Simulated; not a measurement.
# BeS (model cell, started as NiAs type): a soft mode frozen in, part 2 of 2

Which phase does BeS (model cell, started as NiAs type) fall into along its unstable mode, and how much energy does it gain?

DFT PBEsol, scalar-relativistic, plane waves, PAW; PAW set soft_1.

So far, highest frequency on the path or at a solved wavevector (cm⁻¹): step 2 (the dispersion) 595. Also lowest frequency on the path (cm⁻¹): step 2 -177.

The structure was built from a prototype and need not be the compound's stable phase.

## (5) Energy along the mode, all amplitudes (two of the runs are shown above)

An imaginary frequency means negative curvature, so the energy should fall and then rise again as anharmonic terms take over.

Numbers from this step:

```yaml
depth_at_the_lowest_point_sampled: 3.568 meV/atom
largest_atomic_shift_at_that_point: 0.22 Å
```

The energy from the parent by largest atomic shift:

```tsv
largest atomic shift (Å)	energy from the parent (meV/atom)
0.000	0
0.040	-0.179
0.080	-0.691
0.140	-1.90
0.220	-3.57
0.320	-3.47
0.450	5.92
```

Displacement at unit largest shift by atom:

```tsv
atom	x (Å)	y (Å)	z (Å)	size
Be1	0.000	0.000	0.000	0.000
Be2	0.000	0.275	-0.961	1.000
Be3	0.000	-0.275	0.961	1.000
Be4	0.000	0.000	0.000	0.000
Be5	0.000	-0.275	-0.961	1.000
Be6	0.000	0.275	0.961	1.000
S7	0.000	0.000	0.054	0.054
S8	0.000	0.000	0.008	0.008
S9	0.000	0.000	-0.062	0.062
S10	0.000	0.000	0.062	0.062
S11	0.000	0.000	-0.008	0.008
S12	0.000	0.000	-0.054	0.054
```

The lowest of the steps tried is at 0.22 Å, 3.57 meV/atom below the parent; the bottom of the well need not coincide with a step.

## (6) Relaxation from the frozen mode

Starting from the lowest point found, all atoms and the cell are let go, so that strain and other modes of the same symmetry can join in.

The input, input.yaml:

```yaml
crystal:
  lattice:
    - [-3.2709862285, -3.0058e-06, 0.0]
    - [0.0, 0.0, -5.2065966239]
    - [-1.6354853049, -8.4982730108, 0.0]
  atoms:
    - { symbol: Be, position: [0.666666667, 3.3e-09, 0.6666666661] }
    - { symbol: Be, position: [0.3368911277, 0.0406265832, 0.3262177446] }
    - { symbol: Be, position: [-0.0035577947, -0.0406265865, 1.0071155893] }
    - { symbol: Be, position: [0.6666666664, 0.5000000033, 0.6666666672] }
    - { symbol: Be, position: [0.329775539, 0.5406265832, 0.3404489221] }
    - { symbol: Be, position: [0.0035577947, 0.4593734135, 0.9928844107] }
    - { symbol: S, position: [0.7777777778, 0.7477078001, 0.4444444444] }
    - { symbol: S, position: [0.4444444444, 0.7496827561, 0.1111111111] }
    - { symbol: S, position: [0.1111111111, 0.7526093607, 0.7777777778] }
    - { symbol: S, position: [0.2222222222, 0.2473906392, 0.5555555556] }
    - { symbol: S, position: [0.8888888889, 0.2503170665, 0.2222222222] }
    - { symbol: S, position: [0.5555555556, 0.2522921997, 0.8888888889] }
kpoints:
  mp_grid: { grid: [8, 6, 8] }
hamiltonian:
  xc: pbesol
  pseudopotentials: { kind: paw, paw: { folder: soft_1 }, xc_functional: pbe }
scf:
  occupations: { method: fixed }
output:
  forces: true
  stress: true
  eigenvalues: true
relax:
  adjacent_minimum: "off"
  f_tol: 0.002
  max_steps: 120
  cell: { stress_tol: 0.03 }
```

Run with:

```console
dft run input.yaml --threads 4 --pin off --max-ram 10240MiB --backend cpu --events-out ev --progress --plain --runs-dir out
```

Numbers of over 12 decimals in the logs are rounded to 6 here.

Log:

```text
[...]
Crystal: 12 atoms, lattice volume = 144.732 Å³
Basis set: ecut = 420 eV, 2861 PW (Γ), exchange–correlation on 48×72×120 points (8 copies of the dense FFT grid, shifted against one another)
Bands: 36, of which v1, the nominal top of the filled ones, is band 24 counted from 1 (23 counted from 0)
Symmetry: 4 space group operations
[...]
k-points: 114 of 384
[...]
SCF iter   1: F=—  HF=-5859.658376 eV  |F-HF|=—  |Δ(HF+E_count)|=         —  Δρ=3.18e-2  dr2=1.26e0  ethr=3.10e-3  ⟨swp⟩=6.1  Hψ=20495  notcnv=0  defer=1010
[...]
SCF iter   7: F=-5859.287484 eV  HF=-5859.287484 eV  |F-HF|=4.16e-8  |Δ(HF+E_count)|=   1.08e-8  Δρ=4.19e-6  dr2=5.53e-8  ethr=2.08e-10  ⟨swp⟩=17.6  Hψ=33929  notcnv=0
SCF 1 converged in 7 iterations: F = -5859.287484 eV  dr2 = 5.53e-8
[...]
relax step   1: F+E_penalty+E_count = -5859.28748422 eV  Δ(F+E_penalty+E_count) = +0.000e0 eV  max|allowed force component| = 1.976e-1 eV/Å  Δτ_max = 0.0000 Å  P = +1.238 GPa  Ω = 144.732 Å³  (7 SCF iters, dr2 threshold 1.00e-7 eV, accepted)
Crystal: 12 atoms, lattice volume = 146.130 Å³
Basis set: ecut = 420 eV, 2869 PW (Γ), exchange–correlation on 48×72×120 points (8 copies of the dense FFT grid, shifted against one another)
[...]
iter 1 solved again at ethr=1.02e-5 eV; its pass at ethr=3.10e-3 eV (dr2=4.91e-3 eV) is discarded
[...]
SCF iter   6: F=-5859.305806 eV  HF=-5859.305806 eV  |F-HF|=3.31e-7  |Δ(HF+E_count)|=   2.22e-6  Δρ=1.23e-5  dr2=4.28e-7  ethr=2.50e-9  ⟨swp⟩=13.5  Hψ=30726  notcnv=0
SCF 2 converged in 6 iterations: F = -5859.305806 eV  dr2 = 4.28e-7
relax step   2: F+E_penalty+E_count = -5859.30580584 eV  Δ(F+E_penalty+E_count) = -1.832e-2 eV  max|allowed force component| = 1.401e-1 eV/Å  Δτ_max = 0.0197 Å  P = +0.254 GPa  Ω = 146.130 Å³  energy of the carried Pulay correction = -2.317e-4 eV  (6 SCF iters, dr2 threshold 1.20e-6 eV, accepted)
Crystal: 12 atoms, lattice volume = 147.052 Å³
Basis set: ecut = 420 eV, 2893 PW (Γ), exchange–correlation on 48×72×120 points (8 copies of the dense FFT grid, shifted against one another)
[...]
SCF iter   5: F=-5859.319213 eV  HF=-5859.319214 eV  |F-HF|=1.37e-7  |Δ(HF+E_count)|=   7.99e-7  Δρ=1.05e-5  dr2=2.07e-7  ethr=2.50e-9  ⟨swp⟩=5.0  Hψ=13456  notcnv=0
SCF 3 converged in 5 iterations: F = -5859.319213 eV  dr2 = 2.07e-7
relax step   3: F+E_penalty+E_count = -5859.31921344 eV  Δ(F+E_penalty+E_count) = -1.341e-2 eV  max|allowed force component| = 1.408e-1 eV/Å  Δτ_max = 0.0172 Å  P = -0.345 GPa  Ω = 147.052 Å³  energy of the carried Pulay correction = -3.833e-4 eV  (5 SCF iters, dr2 threshold 1.20e-6 eV, accepted)
[... from here on, the SCF cycles and remarks between the steps are left out ...]
relax step   4: F+E_penalty+E_count = -5859.46982081 eV  Δ(F+E_penalty+E_count) = -1.506e-1 eV  max|allowed force component| = 2.100e-1 eV/Å  Δτ_max = 0.2000 Å  P = +0.049 GPa  Ω = 150.461 Å³  energy of the carried Pulay correction = -9.355e-4 eV  (7 SCF iters, dr2 threshold 1.20e-6 eV, accepted)
relax step   5: F+E_penalty+E_count = -5859.53587076 eV  Δ(F+E_penalty+E_count) = -6.605e-2 eV  max|allowed force component| = 3.568e-1 eV/Å  Δτ_max = 0.0734 Å  P = -0.226 GPa  Ω = 152.828 Å³  energy of the carried Pulay correction = -1.311e-3 eV  (7 SCF iters, dr2 threshold 1.20e-6 eV, accepted)
relax step   6: F+E_penalty+E_count = -5859.77160464 eV  Δ(F+E_penalty+E_count) = -2.357e-1 eV  max|allowed force component| = 4.543e-1 eV/Å  Δτ_max = 0.1954 Å  P = +0.324 GPa  Ω = 158.725 Å³  energy of the carried Pulay correction = -2.223e-3 eV  (7 SCF iters, dr2 threshold 1.20e-6 eV, accepted)
relax step   7: F+E_penalty+E_count = -5859.97302851 eV  Δ(F+E_penalty+E_count) = -2.014e-1 eV  max|allowed force component| = 4.298e-1 eV/Å  Δτ_max = 0.1954 Å  P = +1.022 GPa  Ω = 164.944 Å³  energy of the carried Pulay correction = -3.146e-3 eV  (6 SCF iters, dr2 threshold 1.20e-6 eV, accepted)
relax step   8: F+E_penalty+E_count = -5860.29315722 eV  Δ(F+E_penalty+E_count) = -3.201e-1 eV  max|allowed force component| = 4.698e-1 eV/Å  Δτ_max = 0.2000 Å  P = +0.350 GPa  Ω = 169.396 Å³  energy of the carried Pulay correction = -3.785e-3 eV  (6 SCF iters, dr2 threshold 1.20e-6 eV, accepted)
relax step   9: F+E_penalty+E_count = -5860.40979362 eV  Δ(F+E_penalty+E_count) = -1.166e-1 eV  max|allowed force component| = 2.327e-1 eV/Å  Δτ_max = 0.1534 Å  P = +0.148 GPa  Ω = 169.765 Å³  energy of the carried Pulay correction = -3.837e-3 eV  (6 SCF iters, dr2 threshold 1.20e-6 eV, accepted)
relax step  10: F+E_penalty+E_count = -5860.42470224 eV  Δ(F+E_penalty+E_count) = -1.491e-2 eV  max|allowed force component| = 2.731e-2 eV/Å  Δτ_max = 0.0288 Å  P = +0.128 GPa  Ω = 170.428 Å³  energy of the carried Pulay correction = -3.931e-3 eV  (5 SCF iters, dr2 threshold 1.20e-6 eV, accepted)
relax step  11: F+E_penalty+E_count = -5860.42673716 eV  Δ(F+E_penalty+E_count) = -2.035e-3 eV  max|allowed force component| = 1.631e-2 eV/Å  Δτ_max = 0.0080 Å  P = -0.019 GPa  Ω = 170.648 Å³  energy of the carried Pulay correction = -3.962e-3 eV  (6 SCF iters, dr2 threshold 5.81e-7 eV, accepted)
relax step  12: F+E_penalty+E_count = -5860.42692232 eV  Δ(F+E_penalty+E_count) = -1.852e-4 eV  max|allowed force component| = 6.958e-3 eV/Å  Δτ_max = 0.0047 Å  P = +0.012 GPa  Ω = 170.649 Å³  energy of the carried Pulay correction = -3.962e-3 eV  (5 SCF iters, dr2 threshold 1.66e-8 eV, accepted)
relax step  13: F+E_penalty+E_count = -5860.42693232 eV  Δ(F+E_penalty+E_count) = -1.000e-5 eV  max|allowed force component| = 6.443e-4 eV/Å  Δτ_max = 0.0014 Å  P = +0.000 GPa  Ω = 170.674 Å³  energy of the carried Pulay correction = -3.965e-3 eV  (5 SCF iters, dr2 threshold 3.03e-9 eV, accepted)
relax step  14: F+E_penalty+E_count = -5860.43704257 eV  Δ(F+E_penalty+E_count) = -1.011e-2 eV  max|allowed force component| = 1.259e-3 eV/Å  Δτ_max = 0.0000 Å  P = +0.073 GPa  Ω = 170.674 Å³  stress off target by 1.07e-1 GPa  SCF on the basis re-selected at this cell (its energy is not comparable with the rows above)  (5 SCF iters)
relax step  15: F+E_penalty+E_count = -5860.43707205 eV  Δ(F+E_penalty+E_count) = -2.948e-5 eV  max|allowed force component| = 2.431e-3 eV/Å  Δτ_max = 0.0015 Å  P = -0.018 GPa  Ω = 170.915 Å³  energy of the carried Pulay correction = -3.086e-5 eV  (4 SCF iters, dr2 threshold 2.84e-8 eV, accepted)
relax step  16: F+E_penalty+E_count = -5860.43708330 eV  Δ(F+E_penalty+E_count) = -1.125e-5 eV  max|allowed force component| = 1.475e-3 eV/Å  Δτ_max = 0.0010 Å  P = -0.000 GPa  Ω = 170.873 Å³  energy of the carried Pulay correction = -2.527e-5 eV  (4 SCF iters, dr2 threshold 2.30e-9 eV, accepted)
[...]
SCF iter   1: F=—  HF=-5860.437007 eV  |F-HF|=—  |Δ(HF+E_count)|=         —  Δρ=2.56e-6  dr2=8.21e-9  ethr=6.19e-7  ⟨swp⟩=3.9  Hψ=31839  notcnv=0  defer=1140
eigensolver tolerance schedule: the retry pair's looser diagonalisation over-reported the residual by 36202.30 of it (diagonalisation noise at an unbounded share of the residual, at the tolerance the schedule requests for it); recorded, not acted on — ethr = c·dr2/N_el stays at c = 1.0e-1
[...]
SCF iter   2: F=—  HF=-5860.437107 eV  |F-HF|=—  |Δ(HF+E_count)|=   1.00e-4  Δρ=1.36e-6  dr2=3.69e-9  ethr=1.71e-11  ⟨swp⟩=4.3  Hψ=10687  notcnv=0  defer=1129
[...]
SCF iter   6: F=-5860.437107 eV  HF=-5860.437107 eV  |F-HF|=1.09e-11  |Δ(HF+E_count)|=  6.37e-12  Δρ=1.34e-7  dr2=2.89e-11  ethr=1.00e-12  ⟨swp⟩=16.8  Hψ=30609  notcnv=0
SCF 17 converged in 6 iterations: F = -5860.437107 eV  dr2 = 2.89e-11
relax step  17: F+E_penalty+E_count = -5860.43710695 eV  Δ(F+E_penalty+E_count) = -2.364e-5 eV  max|allowed force component| = 1.472e-3 eV/Å  Δτ_max = 0.0000 Å  P = -0.000 GPa  Ω = 170.873 Å³  stress off target by 6.82e-3 GPa  SCF on the basis re-selected at this cell (its energy is not comparable with the rows above)  (6 SCF iters)
[...]
SCF converged after 6 iterations
Free energy (F): -5860.437107 eV
[...]
Internal energy: -5860.437107 eV  (E = F + TS)
E sigma→0 (E₀):  -5860.437107 eV
Fermi energy:    6.146784 eV
[...]
--- Forces (eV/Å), atoms counted from 1 ---
  atom   1  Be     0.00000000     0.00000000     0.00000000
  atom   2  Be     0.00000000    -0.00018810    -0.00060480
  atom   3  Be    -0.00000000     0.00018810     0.00060480
  atom   4  Be     0.00000000     0.00000000     0.00000000
  atom   5  Be    -0.00000000     0.00022046     0.00010987
  atom   6  Be     0.00000000    -0.00022046    -0.00010987
  atom   7  S     -0.00000000     0.00079898    -0.00080524
  atom   8  S      0.00000000    -0.00075283     0.00094548
  atom   9  S      0.00000000    -0.00147221    -0.00063895
  atom  10  S     -0.00000000     0.00147221     0.00063895
  atom  11  S     -0.00000000     0.00075283    -0.00094548
  atom  12  S      0.00000000    -0.00079898     0.00080524
  max |Σ_I F_I| component: 1.08e-19 eV/Å
--- Stress (GPa, compression-positive) ---
        0.001692       0.000000       0.000000
        0.000000      -0.000645      -0.005298
        0.000000      -0.005299      -0.002268
  P = ⅓ Tr σ = -0.0004 GPa (-0.004 kbar)
--- Band table (eV; the first three rows and the last of 114) ---
  k-point 0: bands = [... 20 lower, 5.3791, 5.4502, 5.7313, 6.1468, 8.5138, 8.8283, 9.1251, 9.4446, ... 8 higher]
  k-point 1: bands = [... 20 lower, 5.3152, 5.4774, 5.7273, 6.1193, 8.3459, 8.8952, 9.1831, 9.4514, ... 8 higher]
  k-point 2: bands = [... 20 lower, 5.1621, 5.5120, 5.7291, 6.0443, 8.1199, 8.8936, 9.3366, 9.4756, ... 8 higher]
  k-point 113: bands = [... 20 lower, 4.3306, 4.4161, 4.8921, 5.0582, 8.7995, 8.9107, 9.0903, 9.7492, ... 8 higher]
--- Relaxed structure (15 steps of the walk, 15 accepted, 2 SCFs on fresh bases) ---
  F+E_penalty+E_count = -5860.43710695 eV   max|allowed force component| = 1.472e-3 eV/Å   (the final SCF, on the basis selected at the relaxed cell)
  cell:  # Å, volume = 170.8733 Å³
    - [-3.578623, -3.2885072925287804e-6, 0]
    - [9.564158369818026e-8, -0.104079, -5.624464]
    - [-1.789304, -8.492548, -0.169879]
  atoms:
    - { symbol: Be, position: [0.666667, -3.8163916471489756e-17, 0.666667] }
    - { symbol: Be, position: [0.369740, 0.132564, 0.260520] }
    - { symbol: Be, position: [-0.036406, -0.132564, 1.072813] }
    - { symbol: Be, position: [0.666667, 0.5, 0.666667] }
    - { symbol: Be, position: [0.292838, 0.600346, 0.414323] }
    - { symbol: Be, position: [0.040495, 0.399654, 0.919010] }
    - { symbol: S, position: [0.750072, 0.749066, 0.499856] }
    - { symbol: S, position: [0.404967, 0.763099, 0.190067] }
    - { symbol: S, position: [0.081931, 0.760049, 0.836138] }
    - { symbol: S, position: [0.251402, 0.239951, 0.497195] }
    - { symbol: S, position: [0.928367, 0.236901, 0.143266] }
    - { symbol: S, position: [0.583261, 0.250934, 0.833477] }
```

Run time: 2.3 min. Hardware: 4 threads of Arm Neoverse V2, shared host; peak memory 0.83 GiB; 9.1 min of CPU time.

Step by step:

```tsv
step	energy less that of the first step (eV)	largest force component (eV/Å)	pressure (GPa)	volume (Å³)
1	0.0000	0.1976	1.24	144.73
2	-0.0183	0.1401	0.25	146.13
3	-0.0317	0.1408	-0.34	147.05
4	-0.1823	0.2100	0.05	150.46
5	-0.2484	0.3568	-0.23	152.83
6	-0.4841	0.4543	0.32	158.72
7	-0.6855	0.4298	1.02	164.94
8	-1.0057	0.4698	0.35	169.40
9	-1.1223	0.2327	0.15	169.77
10	-1.1372	0.0273	0.13	170.43
11	-1.1393	0.0163	-0.02	170.65
12	-1.1394	0.0070	0.01	170.65
13	-1.1394	0.0006	0.00	170.67
14*	-1.1496	0.0013	0.07	170.67
15	-1.1496	0.0024	-0.02	170.92
16	-1.1496	0.0015	0.00	170.87
17*	-1.1496	0.0015	0.00	170.87
```

Relaxation steps marked * repeat the geometry before them on a plane-wave basis chosen anew for their cell, so energy and pressure can jump there.

The run keeps the 4 symmetry operations that it works with, so distortions that break them were not tested.

```tsv
cell as run	before	after	change
a (Å)	3.271	3.579	+9.4 %
b (Å)	5.207	5.625	+8.0 %
c (Å)	8.654	8.681	+0.3 %
α (°)	90.00	87.84	-2.4 %
β (°)	79.11	78.10	-1.3 %
volume (Å³/atom)	12.06	14.24	+18.1 %
```

The atoms that moved most (Å, as changes of fractional coordinates times the final cell):

```tsv
atom	dx	dy	dz	length
Be2	0.000	0.548	-0.506	0.746
Be3	0.000	-0.548	0.506	0.746
Be5	0.000	-0.634	-0.348	0.723
Be6	0.000	0.634	0.348	0.723
S8	0.000	-0.672	-0.089	0.678
S11	0.000	0.672	0.089	0.678
S9	0.000	-0.496	-0.052	0.499
S10	0.000	0.496	0.052	0.499
```

The relaxed structure:

```cif
data_structure
_symmetry_space_group_name_H-M 'P 1'
_symmetry_Int_Tables_number 1
_cell_length_a 3.5786
_cell_length_b 5.6254
_cell_length_c 8.6807
_cell_angle_alpha 87.841
_cell_angle_beta 78.105
_cell_angle_gamma 90.000
_cell_volume 170.87
loop_
_atom_site_label
_atom_site_type_symbol
_atom_site_fract_x
_atom_site_fract_y
_atom_site_fract_z
_atom_site_occupancy
Be1 Be 0.66667 0.00000 0.66667 1
Be2 Be 0.36974 0.13256 0.26052 1
Be3 Be 0.96359 0.86744 0.07281 1
Be4 Be 0.66667 0.50000 0.66667 1
Be5 Be 0.29284 0.60035 0.41432 1
Be6 Be 0.04049 0.39965 0.91901 1
S7 S 0.75007 0.74907 0.49986 1
S8 S 0.40497 0.76310 0.19007 1
S9 S 0.08193 0.76005 0.83614 1
S10 S 0.25140 0.23995 0.49720 1
S11 S 0.92837 0.23690 0.14327 1
S12 S 0.58326 0.25093 0.83348 1
```

This step gave:

| Property | Result |
| --- | --- |
| pressure | -4.07e-4 GPa |
| gap on the k-mesh | 1.752 eV |
| volume per atom | 14.24 Å³ |

The distorted start has space group C2/m; the relaxation ends in C2/m.

## (7) The phases reached

The phases reached along the modes that were followed are set side by side.

Energies are those of the first relaxation, on the mesh of the frozen mode; space group, volume and gap are those of the last relaxation. Phases, by row:

```tsv
mode frozen in	space group	energy from parent (meV/atom)	volume (Å³/atom)	gap on mesh (eV)	lowest zone-centre optical mode (cm⁻¹)	largest shift (Å)
parent	P6_3/mmc	0	12.06	1.392	–	–
q = (0, 0, 0), 177i cm⁻¹	P6_3/mmc	-175.4	19.43	3.35	13.4	0.95
q = (0, 0.333, 0), 142i cm⁻¹	C2/m	-99.37	14.24	1.752	–	0.95
```

## (8) Summary of results

| Property | Result |
| --- | --- |
| unstable mode of the parent | q = (0, 0.333, 0), 142i cm⁻¹ |
| depth at the lowest point sampled | 3.57 meV/atom |
| largest atomic shift at that point | 0.22 Å |
| space group reached (within 0.01 Å) | C2/m |
| energy gained over the parent (first relaxation, on the mesh of the frozen mode) | 99.4 meV/atom |
| volume per atom, phase reached | 14.2 Å³ |
| gap on the k-mesh, phase reached | 1.75 eV |

In words: Along this mode the structure falls into C2/m, 99.4 meV/atom below the parent. At the parent's cell the well is 3.568 meV/atom deep on the steps tried, with its lowest point at a shift of 0.22 Å. Relaxing atoms and cell changes the gain by +95.80 meV/atom against the lowest step (energies at zero smearing). Most of the total comes from this relaxation. The modes of the phase reached were not computed on this path. Of the 2 patterns followed to their end from this parent, this one ends 76.0 meV/atom above the lowest, P6_3/mmc. Each path keeps the symmetry of its pattern, so a lower phase may lie along a pattern not tried. The program warns that the interpolation holds no quadrupole term, so branches close to Γ can be off in this crystal. The volume moved by more than a tenth on the k mesh of the start, so the energy gain is rough. The PAW files were made for PBE and serve the other functionals too. The starting cell was built on a prototype and not taken from a measurement, so the phase need not exist.

[Logs are printed without paths, hosts, clocks, repeated set-up lines and the standing remarks that a program may print on its own settings, such as how far it seeks lower states.]

[Hosts, paths, dates, database ids (printed as entryN), source tags and the programs' standing remarks are cut or masked in the printed files.]
